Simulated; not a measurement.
Entries from a set of simulations; values are calculated unless marked as measured.

**Simulated STM of Pd(110)-(1x3) missing row**

The cell holds 14 atoms: 14 Pd. Its edges and angles: a = 11.670 Å, b = 2.751 Å, c = 22.501 Å, α = 90.0°, β = 90.0°, γ = 90.0°. Vacuum lies along c.

| Property | Result |
| --- | --- |
| method | plane-wave DFT, PBEsol, built-in PAW; Tersoff-Hamann images (and 3 further levels or steps) |
| program | unnamed code |
| settings of one run | cutoff 420 eV, 6×22×1 k-mesh, Fermi-Dirac occupations, smearing width 0.05 eV, surface Pd(110)-(1x3) missing row, biases (-0.2, -0.7, -1.5, 0.2, 0.7, 1.5) V, heights (3, 5) Å, PAW set soft 2 |
| cost | 6 runs, 37 min in all on 4 threads of Arm Neoverse V1, shared host (the runs of this entry) |
| notes | The program’s warnings: xc potential rough in thin density. The in-plane cell was held at the value typed in, not relaxed. Spin-orbit coupling is left out, which matters for the bands of elements this heavy. |
| work function | 4.99 eV |
| filled states, sample bias -0.2 V, setpoint the mean density at 3 Å | corrugation 1.6 Å, highest over Pd |
| filled states, sample bias -0.2 V, setpoint the mean density at 5 Å | corrugation 1.2 Å, highest over Pd |
| filled states, sample bias -0.7 V, setpoint the mean density at 3 Å | corrugation 1.4 Å, highest over Pd |
| filled states, sample bias -0.7 V, setpoint the mean density at 5 Å | corrugation 0.87 Å, highest over Pd |
| filled states, sample bias -1.5 V, setpoint the mean density at 3 Å | corrugation 1.4 Å, highest over Pd |
| filled states, sample bias -1.5 V, setpoint the mean density at 5 Å | corrugation 0.92 Å, highest over Pd |
| empty states, sample bias +0.2 V, setpoint the mean density at 3 Å | corrugation 1.7 Å, highest over Pd |
| empty states, sample bias +0.2 V, setpoint the mean density at 5 Å | corrugation 1.3 Å, highest over Pd |
| empty states, sample bias +0.7 V, setpoint the mean density at 5 Å | corrugation 1.4 Å, highest 0.9 Å off the nearest upper atom (Pd) |
| empty states, sample bias +1.5 V, setpoint the mean density at 3 Å | corrugation 1.6 Å, highest over Pd |
| empty states, sample bias +1.5 V, setpoint the mean density at 5 Å | corrugation 0.95 Å, highest over Pd |

The bright spots lie over Pd in the filled states and over Pd or, by bias and height, over a point to the side of Pd in the empty states, with corrugations from 0.87 to 1.7 Å. Between 3 and 5 Å the density falls as exp(−2κz) with κ from 1.08 to 1.33 Å⁻¹, so the current drops by a factor of 8.6 to 14 per ångström.

[Hosts, paths, dates, database ids (printed as entryN), source tags and the programs' standing remarks are cut or masked in the printed files.]
